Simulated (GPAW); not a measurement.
# V2NS2 MXene monolayer: simulated STM images

Aim: Tersoff-Hamann images of V2NS2 MXene monolayer at several biases.

Calculated with GPAW 26.7.0; GPAW, PAW setups; layer in a repeated cell with vacuum, relaxation of atoms and in-plane cell, in the first sound run; inputs show where later runs differ.

## 1. The structure

The cell holds 5 atoms: 2 S, 2 V and 1 N. Its edges and angles: a = 2.941 Å, b = 2.941 Å, c = 23.789 Å, α = 90.0°, β = 90.0°, γ = 120.0°. Vacuum lies along c.

## 2. Relaxing the atoms

Forces are removed first; all later runs use this geometry.

Contents of run.py:

```python
import json
import numpy as np
from ase import Atoms
from ase.filters import FrechetCellFilter
from ase.optimize import BFGS
from gpaw import GPAW, PW

slab = Atoms(
    ['S', 'V', 'N', 'V', 'S'],
    positions=[
        [-0.00000, 1.69779, 9.00000],
        [1.47033, 0.84889, 10.73432],
        [0.00000, 0.00000, 11.89462],
        [-0.00000, 1.69779, 13.05492],
        [1.47033, 0.84889, 14.78924]],
    cell=[[2.94065, 0.0, 0.0], [-1.47033, 2.54668, 0.0], [0.0, 0.0, 23.7892]],
    pbc=[True, True, True],
    magmoms=[0.0, 2.0, 0.0, 2.0, 0.0])

slab.calc = GPAW(mode=PW(600), xc='PBE', kpts={'size': (12, 12, 1), 'gamma': True},
                 occupations={'name': 'fermi-dirac', 'width': 0.05}, nbands='160%',
                 convergence={'density': 1e-05}, maxiter=200,
                 symmetry={'tolerance': 1e-3}, txt='slab.txt')
result = {}
# The in-plane cell is free; stress needs a cell that repeats along all three vectors
path = []
opt = BFGS(FrechetCellFilter(slab, mask=[1, 1, 0, 0, 0, 1]), maxstep=0.2)
opt.attach(lambda: path.append((slab.get_potential_energy(), slab.positions.tolist(), slab.get_forces().tolist())))
result['relaxed'] = bool(opt.run(fmax=0.02, steps=45))
result['path'] = path
result['cell'] = slab.cell.tolist()
print('in-plane lattice', slab.cell.cellpar().round(4)[[0, 1, 5]])
energy = slab.get_potential_energy()
fermi = slab.calc.get_fermi_level()
v = slab.calc.get_electrostatic_potential().mean((0, 1)) - fermi
n = slab.calc.get_pseudo_density().mean((0, 1))
L = slab.cell[2, 2]
z = np.arange(len(v)) * L / len(v)
low, high = slab.positions[:, 2].min(), slab.positions[:, 2].max()
below, above = np.interp([low - 6.8, high + 6.8], z, v)
slopes = [np.interp(x, z, np.gradient(v, z)) for x in (low - 6.8, high + 6.8)]
eps = np.array([[slab.calc.get_eigenvalues(k, s) for k in range(len(slab.calc.get_ibz_k_points()))]
                for s in range(slab.calc.get_number_of_spins())]) - fermi
top, bottom = eps[eps < 0].max(), eps[eps > 0].min()
dipole = slab.get_dipole_moment()[2]
print(f'energy {energy:.4f} eV, Fermi level {fermi:.4f} eV, dipole {dipole:.5f} e A')
print(f'potential 6.8 A off the faces, from the Fermi level: lower {below:.4f} eV, upper {above:.4f} eV')
print(f'slope of the potential there: lower {slopes[0]:.5f}, upper {slopes[1]:.5f} eV/A')
print(f'nearest levels on the mesh: {top:.4f} and {bottom:.4f} eV')
print('magnetic moment', round(slab.get_magnetic_moment(), 3))
result.update(energy=energy, fermi=fermi, dipole=dipole, below=below, above=above, slopes=slopes, edges=[top, bottom],
              z=z.tolist(), v=v.tolist(), n=n.tolist(), positions=slab.positions.tolist(),
              forces=slab.get_forces(apply_constraint=False).tolist(), moments=slab.get_magnetic_moments().tolist())
json.dump(result, open('result.json', 'w'))
```

Run with:

```
OMP_NUM_THREADS=1 OPENBLAS_NUM_THREADS=1 python run.py
```

The log of the run:

```text
Step          Energy          fmax
BFGS:    0      -37.613674        1.351793
BFGS:    1      -37.670489        1.138008
BFGS:    2      -37.789001        1.115334
BFGS:    3      -37.819276        0.787236
BFGS:    4      -37.923607        0.393557
BFGS:    5      -37.966793        1.794909
BFGS:    6      -38.044822        0.288674
BFGS:    7      -38.065732        0.241870
BFGS:    8      -38.087358        0.173710
BFGS:    9      -38.090865        0.142711
BFGS:   10      -38.100869        0.016757
in-plane lattice [  3.0621   3.0621 120.0001]
energy -38.0888 eV, Fermi level -0.4049 eV, dipole 0.00051 e A
potential 6.8 A off the faces, from the Fermi level: lower 5.3122 eV, upper 5.3097 eV
slope of the potential there: lower 0.00043, upper 0.00060 eV/A
nearest levels on the mesh: -0.0215 and 0.0015 eV
magnetic moment -0.0
```

It took 41 min on 1 thread of Arm Neoverse V1, shared host; peak memory 0.66 GiB.

This step gave:

| Quantity | Value |
| --- | --- |
| dipole along the normal | 5.11e-4 e·Å |
| levels nearest the Fermi level on the mesh | -0.02149, 0.001523 eV from the Fermi level |
| sum of the site moments | 0 μB |

The electrostatic potential energy of an electron (without an applied field's), less the Fermi level, planar mean oscillates, so the rows of the table below give means over windows of 1.41 Å about each position, cut where the curve ends. Its maxima inside the range that stand out by 2 % of the span (Å: eV): 10.0: -4.95, 11.5: -9.65, 12.3: -9.66, 13.7: -4.95. Its minima: 9.3: -20.8, 10.8: -16.8, 11.9: -15.3, 13.0: -16.8, 14.5: -20.8.

Electrostatic potential energy of an electron (without an applied field's), less the Fermi level, planar mean against z; means over each step:

z (Å), electrostatic potential energy of an electron (without an applied field's), less the Fermi level, planar mean (eV) and a bar from the least value:
```
     0.70        5.3 ##############################
     2.11        5.3 ##############################
     3.52        5.3 ##############################
     4.93        5.3 ##############################
     6.34        5.3 ##############################
     7.75        4.4 ############################
     9.16      -11.2 #
    10.57      -11.2 #
    11.98      -11.8 
    13.39      -10.6 ##
    14.80      -10.0 ###
    16.21        4.8 #############################
    17.62        5.3 ##############################
    19.03        5.3 ##############################
    20.44        5.3 ##############################
    21.85        5.3 ##############################
    23.26        5.3 ##############################
```

Table of pseudo valence density, planar mean by z:

| z (Å) | pseudo valence density, planar mean (e/Å³) |
| --- | --- |
| 6 | 1.0e-4 |
| 7 | 0.00236 |
| 8 | 0.0592 |
| 9 | 0.441 |
| 10 | 0.444 |
| 11 | 1.62 |
| 12 | 0.774 |
| 13 | 1.78 |
| 14 | 0.488 |
| 15 | 0.398 |
| 16 | 0.0300 |
| 17 | 0.00122 |
| 18 | 5.2e-5 |

The relaxation lowered the energy of the cell by 0.487 eV (energies extrapolated to zero smearing; the optimiser's log prints free energies). The largest force left on a free atom is 0.017 eV/Å.

## 3. The slab's potential

With the geometry fixed, the planar mean of the potential gives the vacuum level on each side.

This step: GPAW, PAW setups; slab in vacuum (GPAW 26.7.0).

The cell differs from the one that the last finished run ended in (c 23.789 → 23.268 Å).

Contents of run.py:

```python
import json
import numpy as np
from ase import Atoms
from ase.dft.stm import STM
from gpaw import GPAW, PW

slab = Atoms(
    ['S', 'V', 'N', 'V', 'S'],
    positions=[
        [0.00000, 1.76791, 9.00000],
        [1.53106, 0.88395, 10.58022],
        [-0.00000, -0.00000, 11.63393],
        [0.00000, 1.76791, 12.68763],
        [1.53106, 0.88395, 14.26785]],
    cell=[[3.06211, 0.0, 0.0], [-1.53106, 2.65187, 0.0], [0.0, 0.0, 23.2679]],
    pbc=[True, True, False],
    magmoms=[0.0, 2.0, 0.0, 2.0, 0.0])

slab.calc = GPAW(mode=PW(500), xc='PBE', kpts={'size': (12, 12, 1), 'gamma': True},
                 occupations={'name': 'fermi-dirac', 'width': 0.05}, nbands='160%',
                 convergence={'density': 1e-05}, maxiter=200,
                 poissonsolver={'dipolelayer': 'xy'},
                 symmetry={'tolerance': 1e-3}, txt='slab.txt')
result = {}
energy = slab.get_potential_energy()
fermi = slab.calc.get_fermi_level()
v = slab.calc.get_electrostatic_potential().mean((0, 1)) - fermi
n = slab.calc.get_pseudo_density().mean((0, 1))
L = slab.cell[2, 2]
z = np.arange(len(v)) * L / len(v)
low, high = slab.positions[:, 2].min(), slab.positions[:, 2].max()
below, above = np.interp([low - 6.8, high + 6.8], z, v)
slopes = [np.interp(x, z, np.gradient(v, z)) for x in (low - 6.8, high + 6.8)]
eps = np.array([[slab.calc.get_eigenvalues(k, s) for k in range(len(slab.calc.get_ibz_k_points()))]
                for s in range(slab.calc.get_number_of_spins())]) - fermi
top, bottom = eps[eps < 0].max(), eps[eps > 0].min()
dipole = slab.get_dipole_moment()[2]
print(f'energy {energy:.4f} eV, Fermi level {fermi:.4f} eV, dipole {dipole:.5f} e A')
print(f'potential 6.8 A off the faces, from the Fermi level: lower {below:.4f} eV, upper {above:.4f} eV')
print(f'slope of the potential there: lower {slopes[0]:.5f}, upper {slopes[1]:.5f} eV/A')
print(f'nearest levels on the mesh: {top:.4f} and {bottom:.4f} eV')
print('magnetic moment', round(slab.get_magnetic_moment(), 3))
result.update(energy=energy, fermi=fermi, dipole=dipole, below=below, above=above, slopes=slopes, edges=[top, bottom],
              z=z.tolist(), v=v.tolist(), n=n.tolist(), positions=slab.positions.tolist(),
              forces=slab.get_forces(apply_constraint=False).tolist(), moments=slab.get_magnetic_moments().tolist())

# Images need the states of the whole zone, up to time reversal
slab.calc = slab.calc.fixed_density(symmetry={'point_group': False}, txt='states.txt', nbands='250%',
                                    convergence={'bands': 'CBM+1.8'})
stm = STM(slab)
result['stm'] = []
for bias in [-2.0, -1.0, 1.5]:
    height = high + 4.0
    current = stm.get_averaged_current(bias, height)
    x, y, h = stm.scan(bias, current)
    i, f = divmod(height / L * stm.ldos.shape[2], 1)
    I = abs((1 - f) * stm.ldos[:, :, int(i)] + f * stm.ldos[:, :, int(i) + 1])
    print(f'bias {bias} V: mean current at 4.0 A {current:.4e}, corrugation {np.ptp(h):.4f} A')
    result['stm'].append(dict(bias=bias, current=current, h=(h - high).tolist(), I=I.tolist()))
json.dump(result, open('result.json', 'w'))
```

The log of the run:

```text
energy -37.6615 eV, Fermi level -0.2941 eV, dipole -0.00072 e A
potential 6.8 A off the faces, from the Fermi level: lower 5.3056 eV, upper 5.3204 eV
slope of the potential there: lower 0.00012, upper -0.00012 eV/A
nearest levels on the mesh: -0.0222 and 0.0021 eV
magnetic moment -0.0
bias -2.0 V: mean current at 4.0 A 3.6096e-06, corrugation 0.1234 A
bias -1.0 V: mean current at 4.0 A 1.5069e-06, corrugation 0.0979 A
bias 1.5 V: mean current at 4.0 A 1.1750e-05, corrugation 0.0366 A
```

Elapsed: 10 min, on 1 thread; peak memory 1.2 GiB.

Numbers from this step:

* dipole along the normal: -7.23e-4 e·Å
* levels nearest the Fermi level on the mesh: -0.02220, 0.002061 eV from the Fermi level
* upper work function: 5.320 eV
* lower work function: 5.306 eV
* corrugation -2: 0.1234 Å
* corrugation -1: 0.09794 Å
* corrugation 1.5: 0.03663 Å

The electrostatic potential energy of an electron (without an applied field's), less the Fermi level, planar mean oscillates, so the rows of the table below give means over windows of 1.45 Å about each position, cut where the curve ends. Its maxima inside the range that stand out by 2 % of the span (Å: eV): 9.8: -4.97, 11.2: -9.76, 12.0: -9.76, 13.5: -4.96. Its minima: 9.0: -20.8, 10.6: -16.7, 11.6: -15.4, 12.7: -16.7, 14.3: -20.8.

The electrostatic potential energy of an electron (without an applied field's), less the Fermi level, planar mean by z; means over each step:

| z (Å) | electrostatic potential energy of an electron (without an applied field's), less the Fermi level, planar mean (eV) |
| --- | --- |
| 0.72 | 5.31 |
| 2.17 | 5.31 |
| 3.62 | 5.31 |
| 5.07 | 5.30 |
| 6.52 | 5.26 |
| 7.97 | 0.969 |
| 9.42 | -11.6 |
| 10.87 | -13.2 |
| 12.32 | -13.3 |
| 13.77 | -11.5 |
| 15.22 | 0.0955 |
| 16.67 | 5.26 |
| 18.12 | 5.32 |
| 19.57 | 5.32 |
| 21.02 | 5.32 |
| 22.47 | 5.32 |

The pseudo valence density, planar mean by z:

z (Å), pseudo valence density, planar mean (e/Å³) and a bar:
```
        5       0.00 
        6       0.00 
        7       0.01 
        8       0.13 ###
        9       0.43 ############
       10       0.55 ###############
       11       0.96 ##########################
       12       0.72 ###################
       13       1.11 ##############################
       14       0.50 ##############
       15       0.26 #######
       16       0.01 
       17       0.00 
       18       0.00
```

Tip height over the top atom over a1 and a2. Sample bias -2 V, constant current at the mean current 4.0 Å over the top atom.

Ten even steps from '0' (3.94 Å) to '9' (4.07 Å):
```
2333333333333332
3333222122233333
3332110011233344
4321100011234454
4321000012345665
5320000023556665
5310000135667766
5321112356778776
5321123567899876
5322235678999876
4333345679999765
4333456789998765
3333466778877664
3334566677766654
2234455666655443
2233445555544332
```
Columns: a1 from 0 to 0.938; rows upwards: a2 from 0 to 0.938.

Local density of states summed over the bias window over a1 and a2. Sample bias -2 V, constant height 4.0 Å over the top atom.

Ten even steps from '0' (3.13 × 1e-6 arbitrary) to '9' (4.23 × 1e-6 arbitrary):
```
2233333333333322
3332222122223333
3322110011223333
4321100011234444
4321000012345555
4320000023455655
5310000135566665
5321112356777776
5321123568999986
4322234579999975
4322345679999765
4333455679997655
3333456679976654
3233455678765543
2233455566555433
2233444555444332
```
Columns: a1 from 0 to 0.938; rows upwards: a2 from 0 to 0.938.

Tip height over the top atom over a1 and a2. Sample bias -1 V, constant current at the mean current 4.0 Å over the top atom.

Values in Å, 16 rows by 16 columns:
```
3.983 3.984 3.988 3.991 3.993 3.995 3.999 4.003 4.003 3.999 3.995 3.993 3.991 3.988 3.984 3.983
3.986 3.988 3.989 3.986 3.983 3.983 3.977 3.971 3.977 3.983 3.983 3.986 3.989 3.988 3.986 3.986
3.991 3.991 3.986 3.979 3.977 3.969 3.953 3.953 3.969 3.977 3.979 3.986 3.991 3.991 3.991 3.991
3.998 3.993 3.983 3.977 3.973 3.958 3.949 3.958 3.973 3.977 3.983 3.993 3.998 3.999 3.999 3.999
4.001 3.995 3.983 3.969 3.958 3.952 3.952 3.958 3.969 3.983 3.995 4.001 4.007 4.011 4.011 4.007
4.003 3.999 3.977 3.953 3.949 3.952 3.949 3.953 3.977 3.999 4.003 4.006 4.015 4.022 4.015 4.006
4.012 4.003 3.971 3.953 3.958 3.958 3.953 3.971 4.003 4.012 4.009 4.014 4.023 4.023 4.014 4.009
4.018 4.003 3.977 3.969 3.973 3.969 3.977 4.003 4.018 4.022 4.026 4.030 4.029 4.030 4.026 4.022
4.012 3.999 3.983 3.977 3.977 3.983 3.999 4.012 4.022 4.037 4.045 4.040 4.040 4.045 4.037 4.022
4.003 3.995 3.983 3.979 3.983 3.995 4.003 4.009 4.026 4.045 4.047 4.044 4.047 4.045 4.026 4.009
4.001 3.993 3.986 3.986 3.993 4.001 4.006 4.014 4.030 4.040 4.044 4.044 4.040 4.030 4.014 4.006
3.998 3.991 3.989 3.991 3.998 4.007 4.015 4.023 4.029 4.040 4.047 4.040 4.029 4.023 4.015 4.007
3.991 3.988 3.988 3.991 3.999 4.011 4.022 4.023 4.030 4.045 4.045 4.030 4.023 4.022 4.011 3.999
3.986 3.984 3.986 3.991 3.999 4.011 4.015 4.014 4.026 4.037 4.026 4.014 4.015 4.011 3.999 3.991
3.983 3.983 3.986 3.991 3.999 4.007 4.006 4.009 4.022 4.022 4.009 4.006 4.007 3.999 3.991 3.986
3.981 3.983 3.986 3.991 3.998 4.001 4.003 4.012 4.018 4.012 4.003 4.001 3.998 3.991 3.986 3.983
```
Columns: a1 from 0 to 0.938; rows upwards: a2 from 0 to 0.938.

Local density of states summed over the bias window over a1 and a2. Sample bias -1 V, constant height 4.0 Å over the top atom.

Ten even steps from '_' (1.33 × 1e-6 arbitrary) to '@' (1.70 × 1e-6 arbitrary):
```
--------======++++======--------
------------::::::--------------
------::::..____..::::------====
====--::::______::::--==========
====--..________..--====++++++++
++==::__________::==++++******++
**++::________::++**++********++
**++::..::..::++**####%%##%%####
**==--::::--==**##@@@@@@@@@@@@##
++==--::--==++++##@@@@@@@@@@##++
====----====++**%%@@@@@@@@%%**++
==------==++****##@@@@@@##****++
--------==++****%%@@@@%%****++==
------====++****##@@##****++====
------====++++++####++++++====--
--------====++******++====------
```
Columns: a1 from 0 to 0.938; rows upwards: a2 from 0 to 0.938.

Tip height over the top atom over a1 and a2. Sample bias 1.5 V, constant current at the mean current 4.0 Å over the top atom.

Ten even steps from '_' (3.986 Å) to '@' (4.022 Å):
```
@@##++==----==++++==----==++##@@
**++++++======--======++++++**%%
++==++++==--::::--==++++==++****
----======------======----==**==
::--==------------==--::::----::
--====::------::====--::..__..::
==++--::----::--++==--..____..--
++++==--==--==++++==::______::==
==================::..____..::==
----==++==------::..______..::--
::--++++--::::..____________..::
--==++==--::..______________..::
++++++++==--______....______--==
**##******--....::::::....--****
@@@@%%**==::::--====--::::==**%%
@@@@**++--::--==++==--::--++**@@
```
Columns: a1 from 0 to 0.938; rows upwards: a2 from 0 to 0.938.

Local density of states summed over the bias window over a1 and a2. Sample bias 1.5 V, constant height 4.0 Å over the top atom.

Ten even steps from '_' (1.14 × 1e-5 arbitrary) to '@' (1.23 × 1e-5 arbitrary):
```
%%##++==----==++++==----==++##%%
**++++++======--======++++++**##
====++++==--::::--==++++====****
----====--::::::--====----==++==
::--==--::----::--==--::::----::
--====::::--::::====--::..__..::
==++--::::::::--++==--..____..--
++++==------==++++==::______::==
==================::________::==
----==++==------::__________::--
::--++++--::::..____________..::
--==++==--::..______________..::
==++++====--________________--==
**##****++--....::::::....--++**
%%%%##**==::::--====--::::==**##
@@%%**==--::--==++==--::--==**%%
```
Columns: a1 from 0 to 0.938; rows upwards: a2 from 0 to 0.938.

The potential is flat to 1.2e-4 eV/Å where it is read, so the vacuum is wide enough.

## 4. A changed run

One more run, with changed settings.

Edit run.py of step 3 so:

```diff
@@ -3,3 +3,2 @@
 from ase import Atoms
-from ase.dft.stm import STM
 from gpaw import GPAW, PW
@@ -18,5 +17,5 @@
 
-slab.calc = GPAW(mode=PW(500), xc='PBE', kpts={'size': (12, 12, 1), 'gamma': True},
+slab.calc = GPAW(mode=PW(60), xc='PBE', kpts={'size': (12, 12, 1), 'gamma': True},
                  occupations={'name': 'fermi-dirac', 'width': 0.05}, nbands='160%',
-                 convergence={'density': 1e-05}, maxiter=200,
+                 convergence={'density': 1e-05}, maxiter=75,
                  poissonsolver={'dipolelayer': 'xy'},
@@ -45,16 +44,2 @@
               forces=slab.get_forces(apply_constraint=False).tolist(), moments=slab.get_magnetic_moments().tolist())
-
-# Images need the states of the whole zone, up to time reversal
-slab.calc = slab.calc.fixed_density(symmetry={'point_group': False}, txt='states.txt', nbands='250%',
-                                    convergence={'bands': 'CBM+1.8'})
-stm = STM(slab)
-result['stm'] = []
-for bias in [-2.0, -1.0, 1.5]:
-    height = high + 4.0
-    current = stm.get_averaged_current(bias, height)
-    x, y, h = stm.scan(bias, current)
-    i, f = divmod(height / L * stm.ldos.shape[2], 1)
-    I = abs((1 - f) * stm.ldos[:, :, int(i)] + f * stm.ldos[:, :, int(i) + 1])
-    print(f'bias {bias} V: mean current at 4.0 A {current:.4e}, corrugation {np.ptp(h):.4f} A')
-    result['stm'].append(dict(bias=bias, current=current, h=(h - high).tolist(), I=I.tolist()))
 json.dump(result, open('result.json', 'w'))
```

The log of the run:

```text
energy 267.9503 eV, Fermi level 0.8020 eV, dipole -0.00081 e A
potential 6.8 A off the faces, from the Fermi level: lower 8.7220 eV, upper 8.7406 eV
slope of the potential there: lower -0.32694, upper 0.32699 eV/A
nearest levels on the mesh: -0.0980 and 0.0274 eV
magnetic moment -0.0
```

Run time: 25 s. Hardware: 1 thread; peak memory 0.13 GiB.

The run finished. A setting was moved off its sound value on purpose, so it serves as a test and not as the result.

The fault put into the input: a cutoff far too low (ecut = 60).

The two runs compared:

```
                    quantity   this run  sound run  difference
sum of the site moments (μB)  -1.046e-5  -6.076e-6     -4.4e-6
```

## 5. Outcome

```
work function, upper and lower face : 5.320 and 5.306 eV
dipole along the normal             : -7.2e-4 e Å
corrugation at -2 V                 : 0.123 Å
corrugation at -1 V                 : 0.0979 Å
corrugation at 1.5 V                : 0.0366 Å as printed, 0.025 Å or less without short-wave noise
```

At 1.5 V GPAW's map carries short-wave noise, which can't be real at this height: without waves under 1.5 Å it spans 0.025 Å against 0.037 Å printed. The reading below uses the filtered value, which may still be too high. The corrugation at constant current is largest at -2 V, where the tip height varies by 0.12 Å over the cell. Negative sample bias images filled states, positive bias empty ones. The images are of Tersoff-Hamann type: an s-wave tip, no tip-sample forces, heights closer than in a microscope. The starting lattice was a guess from atomic radii; the relaxation moved it by 4 %. The small printed dipole stands for a step of 16 meV from the lower to the upper face, and the probes find 15 meV; values this small are near the numerical noise of both. One magnetic start was tried; another order may lie lower. The layer's cell and atoms come from the relaxation; spin-orbit coupling and temperature are left out.

[Logs are printed without paths, hosts, clocks, repeated set-up lines and the standing remarks that a program may print on its own settings, such as how far it seeks lower states.]

[Hosts, paths, dates, database ids (printed as entryN), source tags and the programs' standing remarks are cut or masked in the printed files.]
